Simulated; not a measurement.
## MgH2 (model cell, started as CdI2 type): converging a phonon calculation

Wanted: convergence of the phonons of MgH2 (model cell, started as CdI2 type) against cost.

Calculated with an electronic-structure code; DFT LDA, scalar-relativistic, plane waves, PAW.

The structure was built from a prototype and need not be the compound's stable phase.

### Step 1. Set-up

The structure is trigonal, space group P-3m1 (No. 164). The conventional cell has a = 2.967 Å, b = 2.967 Å, c = 4.183 Å, α = 90.00°, β = 90.00°, γ = 120.00°. Nearest to Mg lie 6 H at 1.95 Å. Nearest to H lie 3 Mg at 1.95 Å. Farther neighbours are not listed.

Coordinates:

```cif
data_structure
_symmetry_space_group_name_H-M 'P-3m1'
_symmetry_Int_Tables_number 164
_cell_length_a 2.9673
_cell_length_b 2.9673
_cell_length_c 4.1827
_cell_angle_alpha 90.000
_cell_angle_beta 90.000
_cell_angle_gamma 120.000
_cell_volume 31.89
loop_
_atom_site_label
_atom_site_type_symbol
_atom_site_symmetry_multiplicity
_atom_site_Wyckoff_symbol
_atom_site_fract_x
_atom_site_fract_y
_atom_site_fract_z
_atom_site_occupancy
Mg1 Mg 1 a 0.00000 0.00000 0.00000 1
H1 H 2 d 0.33333 0.66667 0.22348 1
```

### Step 2. Relaxing to small forces for the phonons

Phonons need a cell at rest on their own settings, so the relaxation is repeated with tight tolerances on forces and stress, using the mesh and the filling of the phonon run that follows.

Contents of input.yaml:

```yaml
crystal:
  lattice:
    - [2.9672685093, 0.0, 0.0]
    - [-1.4836342547, 2.5697299089, 0.0]
    - [0.0, 0.0, 4.1826684448]
  atoms:
    - { symbol: Mg, position: [0.0, 0.0, 0.0] }
    - { symbol: H, position: [0.3333333333, 0.6666666667, 0.2234780069] }
    - { symbol: H, position: [0.6666666667, 0.3333333333, 0.7765219931] }
kpoints:
  mp_grid: { grid: [9, 9, 8] }
hamiltonian:
  xc: lda
scf:
  occupations: { method: fixed }
output:
  forces: true
  stress: true
  eigenvalues: true
relax:
  adjacent_minimum: "off"
  f_tol: 0.001
  max_steps: 60
  cell: { stress_tol: 0.01 }
```

Command:

```sh
dft run input.yaml --threads 8 --pin off --max-ram 14336MiB --backend cpu --events-out ev --progress --plain --runs-dir out
```

Numbers of over 12 decimals in the logs are rounded to 6 here.

Log:

```text
Engine: dft, x86_64-unknown-linux-gnu
Pseudopotentials: kind: paw
Pseudopotential: Mg, paw, valence charge 10, recommended cutoff 420 eV (normal), Mg.paw
Pseudopotential: H, paw, valence charge 1, recommended cutoff 420 eV (normal), H.paw
Functional definition: SPW92
  exchange = slater_x
  correlation = pw_c
Crystal: 3 atoms, lattice volume = 31.893 Å³
Basis set: ecut = 420 eV, 613 PW (Γ)
[...]
F+E_penalty+E_count = -1933.25033104 eV   max|allowed force component| = 2.909e-5 eV/Å   (the final SCF, on the basis selected at the relaxed cell)
  cell:  # Å, volume = 31.9117 Å³
    - [2.967216, 2.8866940428312713e-11, 0]
    - [-1.483608, 2.569685, 0]
    - [0, 0, 4.185242]
  atoms:
    - { symbol: Mg, position: [0, 0, 0] }
    - { symbol: H, position: [0.333333, 0.666667, 0.223355] }
    - { symbol: H, position: [0.666667, 0.333333, 0.776645] }
[key lines of the parts left out:]
SCF converged after 5 iterations
Free energy (F): -1933.250331 eV
Fermi energy:    1.509558 eV
P = ⅓ Tr σ = 0.0017 GPa (0.017 kbar)
```

Run time: 1.4 s. Hardware: 8 threads of Intel Xeon at 2.70GHz, shared host; peak memory 0.34 GiB; 6.5 s of CPU time.

Little changed from the start: no atom moved by 0.005 Å and no cell edge by 0.1 %.

This step gave:

```yaml
pressure: 0.001698 GPa
gap_on_the_k_mesh: 3.522 eV
volume_per_atom: 10.64 Å³
direct_gap_on_mesh: 4.511 eV
```

The largest force component left is 0.029 meV/Å and the pressure is 0.002 GPa, within the tolerances set. The cell now holds 10.64 Å³/atom.

### Step 3. Response at finite wavevector

Stability and thermal properties need the whole zone. Linear response on a 3×3×4 q mesh gives force constants as far as a supercell of that size would, and the tensors from the zone-centre run are typed in so that the long-range dipole term is interpolated apart.

Contents of input.yaml:

```yaml
crystal:
  lattice:
    - [2.9672161251, 0.0, 0.0]
    - [-1.4836080626, 2.5696845428, 0.0]
    - [0.0, 0.0, 4.1852422122]
  atoms:
    - { symbol: Mg, position: [0.0, 0.0, 0.0] }
    - { symbol: H, position: [0.3333333333, 0.6666666667, 0.2233549513] }
    - { symbol: H, position: [0.6666666667, 0.3333333333, 0.7766450487] }
kpoints:
  mp_grid: { grid: [9, 9, 8] }
hamiltonian:
  xc: lda
scf:
  occupations: { method: fixed }
output:
  eigenvalues: true
phonons:
  method: dfpt
  qmesh: [3, 3, 4]
  temperatures: { t_max: 1000, t_step: 50 }
  qpath:
    path:
      - [[0.0, 0.0, 0.0], [0.5, 0.0, 0.0], [0.33333333, 0.33333333, 0.0], [0.0, 0.0, 0.0], [0.0, 0.0, 0.5], [0.5, 0.0, 0.5], [0.33333333, 0.33333333, 0.5], [0.0, 0.0, 0.5]]
      - [[0.5, 0.0, 0.5], [0.5, 0.0, 0.0]]
      - [[0.33333333, 0.33333333, 0.5], [0.33333333, 0.33333333, 0.0]]
    npoints: 10
  non_analytic_term:
    high_frequency_dielectric_tensor: [[4.2049, 0.0, 0.0], [0.0, 4.2049, 0.0], [0.0, 0.0, 3.4571]]
    born_effective_charges:
      - { species: Mg, tensor: [[1.9331, 0.0, 0.0], [0.0, 1.9331, 0.0], [0.0, 0.0, 1.2197]] }
      - { species: H, tensor: [[-0.9666, 0.0, 0.0], [0.0, -0.9666, 0.0], [0.0, 0.0, -0.6098]] }
      - { species: H, tensor: [[-0.9666, 0.0, 0.0], [0.0, -0.9666, 0.0], [0.0, 0.0, -0.6098]] }
    source: "zone-centre run at this cell"
```

Log:

```text
Warning: phonons: the dynamical matrix that this run interpolates holds no multipole term above the dipole-dipole one, and a site of this crystal is no centre of inversion, so its interpolated transverse optical and acoustic branches and sound speeds can stay off near Gamma, and the density of states and the thermodynamics with them. What a run solves at a wave vector of phonons.qpoints, Gamma apart, where the deck admits one, is free of this, and under fd what a larger phonons.supercell samples
[...]
Crystal: 3 atoms, lattice volume = 31.912 Å³
Basis set: ecut = 420 eV, 613 PW (Γ), exchange–correlation on 40×40×60 points (8 copies of the dense FFT grid, shifted against one another)
Bands: 10, of which v1, the nominal top of the filled ones, is band 6 counted from 1 (5 counted from 0)
Symmetry: 12 space group operations
k-points: 81 of 648
[...]
SCF iter   1: F=—  HF=-1933.264532 eV  |F-HF|=—  |Δ(HF+E_count)|=         —  Δρ=1.18e-2  dr2=2.95e-2  ethr=1.77e-3  ⟨swp⟩=4.7  Hψ=4617  notcnv=0  defer=144
[...]
SCF iter   8: F=-1933.250331 eV  HF=-1933.250331 eV  |F-HF|=6.82e-13  |Δ(HF+E_count)|=  1.36e-10  Δρ=6.43e-8  dr2=1.14e-12  ethr=1.00e-12  ⟨swp⟩=5.4  Hψ=4553  notcnv=0
SCF 1 converged in 8 iterations: F = -1933.250331 eV  dr2 = 1.14e-12
[...]
NSCF: frozen V_eff on 81 k-points
[...]
DFPT response loops at q = (0, 0, 0) (fractional): preconditioner auto → none (the input reference at scf.mixing.eps_inf says where Resta's filter doesn't serve); β = 0.50; Broyden in place of MSR1
[...]
SCF converged after 8 iterations
Free energy (F): -1933.250331 eV
[...]
Internal energy: -1933.250331 eV  (E = F + TS)
E sigma→0 (E₀):  -1933.250331 eV
Fermi energy:    1.509558 eV
[...]
--- Band table (eV; the first three rows and the last of 81) ---
[...]
--- Phonons (Γ-DFPT): 4 representative perturbations + reference (Σ response iterations 13) ---
  ASR residual: 3.208e-5 → 0.000e0 eV/Å²; symmetrization residual: 1.207e-7 eV/Å²
  ASR residual per site (eV/Å²): 3.21e-5 1.99e-5 1.99e-5
  Γ frequencies (cm⁻¹): 0.00 0.00 0.00 830.82 858.27 858.27 1037.62 1102.28 1102.28
--- Phonons (arbitrary-q DFPT): 10 irreducible q on the 3×3×4 mesh ---
  q = [0.0000, 0.0000, 0.0000] (star 1, of the zone-centre solve; hermiticity 4.79e-8, symmetrization 4.77e-11): 0.00 0.00 0.00 830.82 858.27 858.27 1037.62 1102.28 1102.28
  q = [0.0000, 0.0000, 0.2500] (star 2, 4 solved perturbations in 1024 linear systems a pass and spin channel, the states on 360 of 648 k-point pairs; hermiticity 5.58e-8, symmetrization 2.62e-9): 31.96 31.96 61.43 869.56 869.56 1024.14 1038.51 1096.91 1096.91
[...]
q = [0.0000, 0.3333, 0.0000] (star 6, 6 solved perturbations on 360 of 648 k-point pairs; hermiticity 1.84e-8, symmetrization 9.67e-9): 88.59 203.19 340.65 803.27 850.40 971.03 1106.27 1121.28 1206.57
[...]
sum rule: each row above includes the acoustic sum rule's correction from the zone centre's row sums; it moved no ω² by more than (2.31 cm⁻¹)²
  mesh force constants: q→R imaginary residual 1.24e-16; ASR residual 3.208e-5 → 0.000e0 eV/Å²; symmetrization residual 7.105e-15 eV/Å²
  interpolated dispersion: 94 rows × 9 modes
  density of states and harmonic sums: on the 24×24×16 q-mesh, interpolated from the force constants of a 3×3×4 supercell (with the dipole–dipole term of supplied tensors)
  largest difference from the sums on the solved wave vectors: F 2.51e-3 eV, S 9.40e-6 and C_V 6.83e-6 eV/K
  zero-point energy: 0.413986 eV/cell   skipped modes (ω ≤ 0): 3   left out of the sums: 3.62e-5 of the cell's modes: C_V's classical limit lies that fraction below 3 k_B per atom; for a crystal, a wire or a layer, F and S can be off by more, and a phonons.interpolated_qmesh denser along its periods is the remedy for the sampling
```

The job ended after 43 s (8 threads; peak memory 0.71 GiB).

This step gave:

```yaml
sum_rule_residual_before_enforcement: 3.21e-5 eV/Å²
lowest_frequency_on_the_path: 0 cm⁻¹
point_group: -3m
highest_frequency_on_the_path_or_at_a_solved_wavevector: 1221 cm⁻¹
mean_frequency: 742 cm⁻¹
debye_temperature_second_moment: 1562 K
logarithmic_mean_frequency: 567.5 cm⁻¹
highest_optical_mode_at_the_zone_centre_no_lo_to_term: 1102 cm⁻¹
lowest_optical_zone_centre_mode: 830.8 cm⁻¹
lowest_mode_on_the_q_mesh_acoustic_modes_at_gamma_apart: 31.96 cm⁻¹
zero_point_energy_per_atom: 138 meV
heat_capacity_at_300_k: 10.86 J/(mol atoms K)
vibrational_entropy_at_300_k: 10.69 J/(mol atoms K)
edges_of_the_widest_gap_between_branches_on_path_and_mesh: 388.5, 791.1 cm⁻¹
```

Frequencies (cm⁻¹) solved at each irreducible wavevector; negative means imaginary. Frequencies by wavevector, by row:

```
q in reciprocal lattice units  star  mode 1  mode 2  mode 3  mode 4  mode 5  mode 6  mode 7  mode 8  mode 9
                        0 0 0     1       0       0       0   830.8   858.3   858.3    1038    1102    1102
                     0 0 0.25     2      32      32    61.4   869.6   869.6    1024    1038    1097    1097
                     0 0 -0.5     1    44.7    44.7    84.3   881.2   881.2    1023    1041    1091    1091
                   0 0.3333 0     6    88.6   203.2   340.6   803.3   850.4     971    1106    1121    1207
                0 0.3333 0.25     6   103.8   200.9   340.8   791.1   862.5   961.2    1112    1122    1183
                0 0.3333 -0.5     6   128.8   202.5   338.9   820.1   876.4   906.1    1104    1126    1176
               0 0.3333 -0.25     6   116.1   204.8   338.7   828.3   863.2   917.8    1113    1113    1198
              0.3333 0.3333 0     2      87   338.7   338.7   861.4   861.4   971.7    1103    1103    1208
           0.3333 0.3333 0.25     4   113.4   337.7   337.7   827.7   827.7   983.6    1112    1112    1198
           0.3333 0.3333 -0.5     2   134.4   336.5   336.5   794.4   794.4   997.3    1119    1119    1186
```

Interpolated from a 3×3×4 q mesh, rough between the solved points, with the LO-TO term (at Γ the limit along the path; where Γ stands inside the path, tables give the limit on arrival). The phonon branches at the labelled points (cm⁻¹):

```
    point  branch 1  branch 2  branch 3  branch 4  branch 5  branch 6  branch 7  branch 8  branch 9
        Γ         0         0         0       831       858      1038      1102      1102      1214
  halfway        74       168       282       799       858      1001      1097      1106      1215
        M        99       231       388       841       843       915      1122      1143      1193
  halfway        92       273       376       843       882       922      1109      1125      1204
        K        87       339       339       861       861       972      1103      1103      1208
  halfway        77       203       303       797       889       981      1066      1121      1219
        Γ         0         0         0       831       858      1038      1102      1102      1214
  halfway        32        32        61       870       870      1024      1038      1097      1097
        A        45        45        84       881       881      1023      1041      1091      1091
  halfway       113       167       282       848       882       922      1092      1113      1166
        L       147       232       385       836       854       869      1122      1129      1184
  halfway       140       273       373       808       823       942      1121      1125      1186
        H       134       336       336       794       794       997      1119      1119      1186
  halfway       115       203       302       834       890       915      1069      1154      1158
        A        45        45        84       881       881      1023      1041      1091      1091
jump to L       147       232       385       836       854       869      1122      1129      1184
  halfway       124       232       387       830       855       893      1125      1132      1189
        M        99       231       388       841       843       915      1122      1143      1193
jump to H       134       336       336       794       794       997      1119      1119      1186
  halfway       113       338       338       828       828       984      1112      1112      1198
        K        87       339       339       861       861       972      1103      1103      1208
```

The phonon branches as a text plot (rows in cm⁻¹):

```
   1195 |*********************         ************     *********
   1144 |     ******  ****          ******************  *****
   1094 |*******  ******* ***************    ***********     ****
   1043 |***             * **********               ****
    992 |   **      **   **        **        ****     *      ****
    941 |     **   *  ***            **     *    **  *
    890 |       ***** * ****    ************      ***********
    839 |**************     ****      *******   ****    ***** ***
    788 |  ****        *****                ******           *
    738 |
    687 |
    636 |
    585 |
    534 |
    483 |
    432 |
    381 |      *****  *                 ******          *****
    331 |    **     ** **              *      *****          ****
    280 |   *     **  ** **           *     **  ** *
    229 |     ****      *  *         *  ****      * *   *****
    178 |  ***           **           **           *
    127 | **               **       ******************  **** **
     76 |** *****************   *****               ****    *  **
     25 |***                *******                    *
         Γ      M    K       Γ    A       L   H       A|L  M|H  K
```

Symmetry leaves 10 wavevectors to solve. The lowest mode among them, the acoustic zeros apart, lies at q = (0, 0, 0.25) and is real, 32.0 cm⁻¹.

(Part 1 of 4 ends here.)

[Logs are printed without paths, hosts, clocks, repeated set-up lines and the standing remarks that a program may print on its own settings, such as how far it seeks lower states.]

[Hosts, paths, dates, database ids (printed as entryN), source tags and the programs' standing remarks are cut or masked in the printed files.]
